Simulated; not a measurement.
**Stack of Al2S2 under alpha-Ga2S3 ferroelectric layer, shifted by two thirds of the diagonal in a perpendicular field**

Aim: how the stack of Al2S2 under alpha-Ga2S3 ferroelectric layer, shifted by two thirds of the diagonal screens a field along its normal, and what the field does to its bands. A positive field points along +c.

Main program and level: unnamed code; plane-wave DFT, PBE-D3(BJ), built-in PAW.

**1. Set-up**

The cell holds 9 atoms: 5 S, 2 Al and 2 Ga. Cell: a = 3.611 Å, b = 3.611 Å, c = 58.214 Å, α = 90.0°, β = 90.0°, γ = 120.0°. Regions: layer 1: Al2S2, 4 atoms (2 S and 2 Al); layer 2: alpha-Ga2S3 ferroelectric layer, 5 atoms (3 S and 2 Ga). Vacuum lies along c.

**2. Relaxing the slab**

The starting cell is a guess, so the in-plane lattice and the atoms are relaxed first, with the slab cut off from its images along the normal.

input.yaml

```yaml
crystal:
  lattice:
    - [3.6112, 0.0, 0.0]
    - [-1.8056, 3.1273909381, 0.0]
    - [0.0, 0.0, 58.2143468727]
  atoms:
    - { symbol: S, position: [0.3333333333, 0.6666666667, 0.3830670822] }
    - { symbol: Al, position: [0.0, 0.0, 0.4001596161] }
    - { symbol: Al, position: [0.0, 0.0, 0.4417301245] }
    - { symbol: S, position: [0.3333333333, 0.6666666667, 0.4588226584] }
    - { symbol: S, position: [0.6666666667, 0.3333333333, 0.5103563465] }
    - { symbol: Ga, position: [0.0, 0.0, 0.5297245037] }
    - { symbol: S, position: [0.0, 0.0, 0.5687183278] }
    - { symbol: Ga, position: [0.3333333333, 0.6666666667, 0.5954605477] }
    - { symbol: S, position: [0.6666666667, 0.3333333333, 0.6169329178] }
  periodic: [true, true, false]
kpoints:
  mp_grid: { grid: [12, 12, 1] }
hamiltonian:
  xc: pbe
  dispersion: d3bj
scf:
  occupations: { method: fermi_dirac, width: 0.05 }
  convergence: { dr2_threshold: 1.0e-09 }
relax:
  f_tol: 0.004
  max_steps: 90
  cell: {}
output:
  write_potential: true
  write_density: true
  volumetric_format: npy
```

Command:

```sh
$ dft run input.yaml --threads 4 --pin off --max-ram 6144MiB --backend cpu --events-out ev --progress --plain --runs-dir out
```

Numbers of over 12 decimals in the logs are rounded to 6 here.

Output:

```text
Warning: relax.cell: scf.convergence.dr2_threshold = 1e-9 eV is looser than the 1.61395206804e-10 eV advised for a relaxation that steers and ends on the stress (1e-10 eV for each atom of the cell: 9, times the square of relax.cell.stress_2d_tol = 0.05 N/m over 23.6 Å (the atoms' height at the walk's start and 5 Å past either face), 2.117e-2 GPa, over a crystal's default 0.05). What an SCF threshold leaves in a stress goes as its square root, and in the free energy as the threshold itself, and one threshold admits the most on a small cell: [figures from the program's tests cut] Set scf.convergence.dr2_threshold to 1.61395206804e-10 eV or tighter. [rest of the remark cut]
Engine: dft, aarch64-unknown-linux-gnu
Pseudopotentials: kind: paw
Pseudopotential: S, paw, valence charge 6, recommended cutoff 420 eV (normal), S.paw
Pseudopotential: Al, paw, valence charge 3, recommended cutoff 420 eV (normal), Al.paw
Pseudopotential: Ga, paw, valence charge 13, recommended cutoff 420 eV (normal), Ga.paw
Functional definition: PBE
  parameter kappa = 0.804
  parameter beta = 0.066725
  exchange = pbe_x(kappa = kappa, mu = beta*pi^2/3)
  correlation = pbe_c(beta = beta)
Crystal: 9 atoms, lattice volume = 657.452 Å³
Basis set: ecut = 420 eV, 12651 PW (Γ), exchange–correlation on 50×50×800 points (8 copies of the dense FFT grid, shifted against one another)
Bands: 40, of which v1, the nominal top of the filled ones, is band 31 counted from 1 (30 counted from 0)
Symmetry: 6 space group operations
Space group: P3m1 (ITA 156), of the structure as read, at distance tolerance 8.7e-5 Å
k-points: 19 of 144 (time reversal used)
Non-local potential: S, projectors of the file, l = 0: 2, l = 1: 2, l = 2: 2
Non-local potential: Al, projectors of the file, l = 0: 2, l = 1: 2, l = 2: 1
Non-local potential: Ga, projectors of the file, l = 0: 2, l = 1: 2, l = 2: 3, l = 3: 1
PAW form: soft (Blöchl's): semilocal exchange-correlation on the pseudo side does not see the compensation charge
PAW one-centre angular grid: S, 110 points (default); XC on 64 Gauss nodes
PAW one-centre angular grid: Al, 110 points (default); XC on 64 Gauss nodes
PAW one-centre angular grid: Ga, 590 points (default); XC on 64 Gauss nodes
Initial density: superposition of atomic densities (neutral atoms: chi_scale 0, normalization atom), corrected by the library's trained network
Initial wavefunctions: pseudopotential atomic-orbital guess
Functional: x = pbe(κ = 0.804, μ = 0.219515), c = pbe(β = 0.066725)
SCF iter   1: F=—  HF=-13159.877168 eV  |F-HF|=—  |Δ(HF+E_count)|=         —  Δρ=1.26e-3  dr2=7.29e-2  ethr=1.77e-3  ⟨swp⟩=14.6  Hψ=5419  notcnv=0  defer=7
preconditioner: auto → Resta (q_TF=auto, 1.841 Å⁻¹)  ε∞=1.9  [insulator: Δε(μ)=1.280 eV  Ē_g=12.254 eV  σ=0.050 eV  W_gap=1.00  n_scr=34 (ndim 8)  ℏωp=11.4 eV  f_vac=0.701  D(μ)=0.00/eV (n_scr^D=0)  ε∞_Penn≈1.9  vacuum switching on, ρ_ref=1.1e-2 e/Å³]
SCF iter   2: F=—  HF=-13159.884241 eV  |F-HF|=—  |Δ(HF+E_count)|=   7.07e-3  Δρ=1.34e-3  dr2=1.86e-1  ethr=1.18e-4  ⟨swp⟩=4.9  Hψ=2022  notcnv=0  defer=47
preconditioner: auto → LDOS  [insulator: Δε(μ)=0.376 eV  Ē_g=12.034 eV  σ=0.050 eV  W_gap=0.95  n_scr=34 (ndim 8)  ℏωp=11.4 eV  f_vac=0.701  D(μ)=0.08/eV (n_scr^D=2)  ε∞_Penn≈1.9  β→1.0]
SCF iter   3: F=—  HF=-13159.873443 eV  |F-HF|=—  |Δ(HF+E_count)|=   1.08e-2  Δρ=7.87e-4  dr2=2.94e-2  ethr=1.18e-4  ⟨swp⟩=3.2  Hψ=1129  notcnv=0  defer=42
SCF iter   4: F=—  HF=-13159.869070 eV  |F-HF|=—  |Δ(HF+E_count)|=   4.37e-3  Δρ=2.01e-4  dr2=1.33e-3  ethr=4.74e-5  ⟨swp⟩=2.5  Hψ=1103  notcnv=0  defer=40
SCF iter   5: F=—  HF=-13159.868953 eV  |F-HF|=—  |Δ(HF+E_count)|=   1.17e-4  Δρ=9.10e-5  dr2=3.46e-4  ethr=2.15e-6  ⟨swp⟩=3.0  Hψ=1305  notcnv=0  defer=40
SCF iter   6: F=—  HF=-13159.868959 eV  |F-HF|=—  |Δ(HF+E_count)|=   5.36e-6  Δρ=4.26e-5  dr2=4.63e-5  ethr=5.57e-7  ⟨swp⟩=2.4  Hψ=1063  notcnv=0  defer=40
SCF iter   7: F=—  HF=-13159.868861 eV  |F-HF|=—  |Δ(HF+E_count)|=   9.75e-5  Δρ=1.82e-5  dr2=4.78e-6  ethr=7.47e-8  ⟨swp⟩=2.7  Hψ=1241  notcnv=0  defer=40
SCF iter   8: F=—  HF=-13159.868828 eV  |F-HF|=—  |Δ(HF+E_count)|=   3.30e-5  Δρ=7.52e-6  dr2=8.67e-7  ethr=7.71e-9  ⟨swp⟩=2.8  Hψ=1384  notcnv=0  defer=42
SCF iter   9: F=—  HF=-13159.868829 eV  |F-HF|=—  |Δ(HF+E_count)|=   3.00e-7  Δρ=2.65e-6  dr2=8.06e-8  ethr=1.40e-9  ⟨swp⟩=3.2  Hψ=1402  notcnv=0  defer=42
SCF iter  10: F=—  HF=-13159.868829 eV  |F-HF|=—  |Δ(HF+E_count)|=   3.92e-8  Δρ=1.07e-6  dr2=1.84e-8  ethr=1.30e-10  ⟨swp⟩=2.8  Hψ=1284  notcnv=0  defer=42
SCF iter  11: F=—  HF=-13159.868829 eV  |F-HF|=—  |Δ(HF+E_count)|=   2.15e-8  Δρ=4.27e-7  dr2=1.90e-9  ethr=2.97e-11  ⟨swp⟩=2.7  Hψ=1345  notcnv=0  defer=42
SCF iter  12: F=-13159.868829 eV  HF=-13159.868829 eV  |F-HF|=5.22e-9  |Δ(HF+E_count)|=   5.62e-9  Δρ=2.01e-7  dr2=3.58e-10  ethr=1.61e-12  ⟨swp⟩=10.6  Hψ=5641  notcnv=0
SCF 1 converged in 12 iterations: F = -13159.868829 eV  dr2 = 3.58e-10
  greatest PAW one-centre occupation: 0.996 electrons in one spin orbital (limit 2), on the Ga atom at site 7 (counted from 0), in its partial waves of l = 2
relax step   1: F+E_penalty+E_count = -13159.86882870 eV  Δ(F+E_penalty+E_count) = +0.000e0 eV  max|allowed force component| = 9.646e-1 eV/Å  Δτ_max = 0.0000 Å  P = -2.412 N/m  Ω = 657.452 Å³  fix = [c, alpha, beta]  reactions: c -0.000 N/m  (12 SCF iters, accepted)
Crystal: 9 atoms, lattice volume = 654.634 Å³
Basis set: ecut = 420 eV, 12615 PW (Γ), exchange–correlation on 50×50×800 points (8 copies of the dense FFT grid, shifted against one another)
Initial density: handed on by an earlier stage of this run
Initial wavefunctions: those handed on with the density
iter 1 solved again at ethr=2.83e-4 eV; its pass at ethr=3.10e-3 eV (dr2=1.76e-1 eV) is discarded
SCF iter   1: F=—  HF=-13160.096982 eV  |F-HF|=—  |Δ(HF+E_count)|=         —  Δρ=5.71e-3  dr2=1.71e-1  ethr=2.83e-4  ⟨swp⟩=3.4  Hψ=5506  notcnv=0  defer=1
preconditioner: auto → Resta (q_TF=auto, 1.842 Å⁻¹)  ε∞=1.9  [insulator: Δε(μ)=1.229 eV  Ē_g=12.298 eV  σ=0.050 eV  W_gap=1.00  n_scr=34 (ndim 8)  ℏωp=11.4 eV  f_vac=0.700  D(μ)=0.00/eV (n_scr^D=0)  ε∞_Penn≈1.9  vacuum switching on, ρ_ref=1.1e-2 e/Å³]
SCF iter   2: F=—  HF=-13160.077980 eV  |F-HF|=—  |Δ(HF+E_count)|=   1.90e-2  Δρ=2.68e-3  dr2=5.58e-2  ethr=2.76e-4  ⟨swp⟩=3.9  Hψ=1369  notcnv=0  defer=4
SCF iter   3: F=—  HF=-13160.081423 eV  |F-HF|=—  |Δ(HF+E_count)|=   3.44e-3  Δρ=1.72e-3  dr2=7.96e-2  ethr=9.00e-5  ⟨swp⟩=3.7  Hψ=1450  notcnv=0  defer=50
[...]
SCF 3 converged in 13 iterations: F = -13160.095713 eV  dr2 = 1.05e-10
relax step   3: F+E_penalty+E_count = -13160.09571309 eV  Δ(F+E_penalty+E_count) = -2.099e-2 eV  max|allowed force component| = 1.290e-1 eV/Å  Δτ_max = 0.0674 Å  P = -0.239 N/m  Ω = 645.534 Å³  energy of the carried Pulay correction = +5.869e-4 eV  fix = [c, alpha, beta]  reactions: c -0.000 N/m  (13 SCF iters, accepted)
[...]
relax step   4: F+E_penalty+E_count = -13160.09842380 eV  Δ(F+E_penalty+E_count) = -2.711e-3 eV  max|allowed force component| = 2.952e-2 eV/Å  Δτ_max = 0.0617 Å  P = -0.171 N/m  Ω = 646.361 Å³  energy of the carried Pulay correction = +5.459e-4 eV  fix = [c, alpha, beta]  reactions: c -0.000 N/m  (11 SCF iters, accepted)
[...]
relax step   5: F+E_penalty+E_count = -13160.09871735 eV  Δ(F+E_penalty+E_count) = -2.936e-4 eV  max|allowed force component| = 1.620e-2 eV/Å  Δτ_max = 0.0169 Å  P = -0.065 N/m  Ω = 646.225 Å³  energy of the carried Pulay correction = +5.526e-4 eV  fix = [c, alpha, beta]  reactions: c -0.000 N/m  (10 SCF iters, accepted)
[...]
relax step   6: F+E_penalty+E_count = -13160.09876078 eV  Δ(F+E_penalty+E_count) = -4.343e-5 eV  max|allowed force component| = 2.890e-3 eV/Å  Δτ_max = 0.0032 Å  P = -0.001 N/m  Ω = 645.966 Å³  energy of the carried Pulay correction = +5.655e-4 eV  fix = [c, alpha, beta]  reactions: c -0.000 N/m  (8 SCF iters, accepted)
Basis set: ecut = 420 eV, 12405 PW (Γ), exchange–correlation on 48×48×800 points (8 copies of the dense FFT grid, shifted against one another)
Initial wavefunctions: pseudopotential atomic-orbital guess (no wavefunctions were taken with the density)
iter 1 solved again at ethr=2.17e-7 eV; its pass at ethr=3.10e-3 eV (dr2=1.35e-4 eV) is discarded
SCF iter   1: F=—  HF=-13160.098275 eV  |F-HF|=—  |Δ(HF+E_count)|=         —  Δρ=8.30e-6  dr2=1.47e-7  ethr=2.17e-7  ⟨swp⟩=5.9  Hψ=9099  notcnv=0
preconditioner: auto → Resta (q_TF=auto, 1.846 Å⁻¹)  ε∞=1.9  [insulator: Δε(μ)=1.102 eV  Ē_g=12.282 eV  σ=0.050 eV  W_gap=1.00  n_scr=34 (ndim 8)  ℏωp=11.5 eV  f_vac=0.699  D(μ)=0.00/eV (n_scr^D=0)  ε∞_Penn≈1.9  vacuum switching on, ρ_ref=1.1e-2 e/Å³]
SCF iter   2: F=—  HF=-13160.098208 eV  |F-HF|=—  |Δ(HF+E_count)|=   6.76e-5  Δρ=6.87e-6  dr2=1.34e-7  ethr=2.37e-10  ⟨swp⟩=4.6  Hψ=2450  notcnv=0
SCF iter   3: F=—  HF=-13160.098208 eV  |F-HF|=—  |Δ(HF+E_count)|=   7.32e-8  Δρ=1.30e-6  dr2=4.24e-8  ethr=2.16e-10  ⟨swp⟩=2.0  Hψ=1324  notcnv=0
SCF iter   4: F=—  HF=-13160.098208 eV  |F-HF|=—  |Δ(HF+E_count)|=   5.92e-9  Δρ=6.60e-7  dr2=2.92e-8  ethr=6.84e-11  ⟨swp⟩=3.0  Hψ=1498  notcnv=0
SCF iter   5: F=—  HF=-13160.098208 eV  |F-HF|=—  |Δ(HF+E_count)|=   2.54e-9  Δρ=2.13e-7  dr2=1.79e-9  ethr=4.71e-11  ⟨swp⟩=2.5  Hψ=912  notcnv=0
SCF iter   6: F=-13160.098208 eV  HF=-13160.098208 eV  |F-HF|=1.96e-10  |Δ(HF+E_count)|=  2.49e-10  Δρ=1.32e-7  dr2=1.23e-10  ethr=1.61e-12  ⟨swp⟩=16.4  Hψ=6567  notcnv=0
SCF 7 converged in 6 iterations: F = -13160.098208 eV  dr2 = 1.23e-10
relax step   7: F+E_penalty+E_count = -13160.09820789 eV  Δ(F+E_penalty+E_count) = +5.529e-4 eV  max|allowed force component| = 2.905e-3 eV/Å  Δτ_max = 0.0000 Å  P = -0.003 N/m  Ω = 645.966 Å³  fix = [c, alpha, beta]  reactions: c -0.000 N/m  stress off target by 3.46e-3 N/m on what of the cell is left free  SCF on the basis re-selected at this cell (its energy is not comparable with the rows above)  (6 SCF iters)
basis re-selected at this cell: Δ(F+E_penalty+E_count) = +5.529e-4 eV, ΔP = -0.002 N/m vs the last step (what re-selecting the basis moved, of the pressure what is left beyond the Pulay correction that the steps carried, after the strain that the cell walked since its last selection, with what the two solves' SCF thresholds leave and, on support functions, any second-order correction that the steps lacked; it is no measure of the basis error at this ecutwfc). The dense FFT grid was sized anew with the basis: this SCF ran on 24×24×400 points, the steps before it on 25×25×400, so part of this shift can come from that change (see relax.cell in the input reference). [rest of the remark cut]
WARN: The output density's exchange-correlation potential varies sharply where the density is thin. Do not read a vacuum level from v_tot or v_xc, or from such a field of the output density. On a cell that repeats whose density bears no net charge and no dipole along the vacuum's axis use v_es (v_loc + v_h of the components); under efield.dipole_correction with no amplitude use v_es + v_field, which holds any externa [...]
SCF converged after 6 iterations
Free energy (F): -13160.098208 eV
Harris-Foulkes:  -13160.098208 eV  (|F-HF|=1.96e-10)
Internal energy: -13160.098206 eV  (E = F + TS)
E sigma→0 (E₀):  -13160.098207 eV
Entropy (-TS):   -0.000002 eV (-0.000 meV/atom)
Fermi energy:    -5.435127 eV
--- Per-component energies (eV) ---
  E_band       = -900.230301
  E_kinetic    = 811.869515
  E_local      = -305877.698703  (includes V_loc(G=0)·N_el)
  E_nonlocal   = 1018.923159
  E_hartree    = 152311.276416
  E_xc         = -701.641333
  E_vxc        = -609.223112  (∫ρ·V_xc dr)
  E_paw        = -7921.145050  (= ΣΔE_a)
  E_vpaw       = -866.651053  (= ΣTr[D̂ρ^β])
  E_aug_tail   = -0.000222  (compensation charges beyond the density's cutoff)
  E_ewald      = 147200.608373
  E_disp       = -2.290360  (pairwise vdW)
  E_smearing   = -0.000002  (= −TS)
  E_closure    = 0.000000  (closes the sum)
  Σ components = -13160.098208   (vs F -13160.098208, Δ=0.00e0)
--- Forces (eV/Å), atoms counted from 1 ---
  atom   1  S      0.00000000     0.00000000     0.00091665
  atom   2  Al    -0.00000000    -0.00000000    -0.00265269
  atom   3  Al    -0.00000000    -0.00000000     0.00290511
  atom   4  S      0.00000000     0.00000000    -0.00040092
  atom   5  S     -0.00000000    -0.00000000     0.00055270
  atom   6  Ga     0.00000000     0.00000000    -0.00039443
  atom   7  S     -0.00000000    -0.00000000    -0.00040696
  atom   8  Ga     0.00000000    -0.00000000    -0.00091532
  atom   9  S      0.00000000     0.00000000     0.00039663
  max |Σ_I F_I| component: 7.63e-7 eV/Å
--- 2D stress c σ (N/m, compression-positive) ---
       -0.003464      -0.000000      -0.000000
       -0.000000      -0.003464       0.000000
       -0.000000       0.000000      -0.000000
  P = ½ c Tr σ = -0.0035 N/m
--- Band table (eV; the first three rows and the last of 19) ---
  k-point 0: bands = [... 27 lower, -6.3134, -6.3134, -6.1919, -6.1919, -4.1449, -3.3598, -2.8229, -2.7480, ... 5 higher]
  k-point 1: bands = [... 27 lower, -6.8306, -6.6109, -6.3805, -6.0465, -3.7693, -3.0055, -2.5105, -2.4102, ... 5 higher]
  k-point 2: bands = [... 27 lower, -7.0397, -6.8576, -6.8274, -6.0119, -3.3188, -2.7555, -2.5453, -2.4060, ... 5 higher]
  k-point 18: bands = [... 27 lower, -8.5828, -8.0040, -7.6224, -6.4941, -4.7787, -3.5630, -2.8973, -2.4599, ... 5 higher]
  the weakly bound empty levels are not read free of the cell's end (no_gap_told)
--- Relaxed structure (6 steps of the walk, 6 accepted, 1 SCFs on fresh bases) ---
  F+E_penalty+E_count = -13160.09820789 eV   max|allowed force component| = 2.905e-3 eV/Å   (the final SCF, on the basis selected at the relaxed cell)
  cell:  # Å, volume = 645.9658 Å³
    - [3.579517, 0.0, 0]
    - [-1.789759, 3.099953, 0]
    - [0, 0, 58.2143468727]
  atoms:
    - { symbol: S, position: [0.333333, 0.666667, 0.379399] }
    - { symbol: Al, position: [-1.9498030688652123e-17, -1.918903992935948e-17, 0.397603] }
    - { symbol: Al, position: [-1.6327738106451926e-17, -1.9189039929359485e-17, 0.441831] }
    - { symbol: S, position: [0.333333, 0.666667, 0.459972] }
    - { symbol: S, position: [0.666667, 0.333333, 0.513316] }
    - { symbol: Ga, position: [-1.4119282511723578e-17, -1.9189039929359476e-17, 0.531676] }
    - { symbol: S, position: [-1.5534694046974856e-17, -1.918903992935948e-17, 0.569484] }
    - { symbol: Ga, position: [0.333333, 0.666667, 0.595919] }
    - { symbol: S, position: [0.666667, 0.333333, 0.615773] }
```

Wall time 1.9 min (4 threads of Arm Neoverse V1, shared host); peak memory 1.1 GiB; 7.3 min of CPU time.

The steps of the relaxation:

| step | energy less that of the first step (eV) | largest force component (eV/Å) | volume (Å³) |
| --- | --- | --- | --- |
| 1 | 0.0000 | 0.9646 | 657.45 |
| 2 | -0.2059 | 0.5631 | 654.63 |
| 3 | -0.2269 | 0.1290 | 645.53 |
| 4 | -0.2296 | 0.0295 | 646.36 |
| 5 | -0.2299 | 0.0162 | 646.23 |
| 6 | -0.2299 | 0.0029 | 645.97 |
| 7* | -0.2294 | 0.0029 | 645.97 |

Relaxation steps marked * repeat the geometry before them on a plane-wave basis chosen anew for their cell, so energy and pressure can jump there.

The run keeps the 6 symmetry operations that it works with, so distortions that break them were not tested.

| cell as run | before | after | change |
| --- | --- | --- | --- |
| a (Å) | 3.611 | 3.580 | -0.9 % |
| b (Å) | 3.611 | 3.580 | -0.9 % |

The atoms that moved most (Å, along periodic axes as changes of fractional coordinates times the final cell, across vacuum about the mean position):

| atom | dx | dy | dz | length |
| --- | --- | --- | --- | --- |
| S1 | 0.000 | 0.000 | -0.214 | 0.214 |
| S5 | 0.000 | 0.000 | 0.172 | 0.172 |
| Al2 | 0.000 | 0.000 | -0.149 | 0.149 |
| Ga6 | 0.000 | 0.000 | 0.114 | 0.114 |
| S9 | 0.000 | 0.000 | -0.068 | 0.068 |
| S4 | 0.000 | 0.000 | 0.067 | 0.067 |
| S7 | 0.000 | 0.000 | 0.045 | 0.045 |
| Ga8 | 0.000 | 0.000 | 0.027 | 0.027 |

The lattice constant a goes from 3.611 to 3.580 Å.

(Part 1 of 3 ends here.)

[Logs are printed without paths, hosts, clocks, repeated set-up lines and the standing remarks that a program may print on its own settings, such as how far it seeks lower states.]

[Hosts, paths, dates, database ids (printed as entryN), source tags and the programs' standing remarks are cut or masked in the printed files.]

[Maps of the electrostatic potential energy from the program leave out the sawtooth potential of an applied field or a dipole correction, so their vacuum need not be flat; planar profiles and work functions include it.]
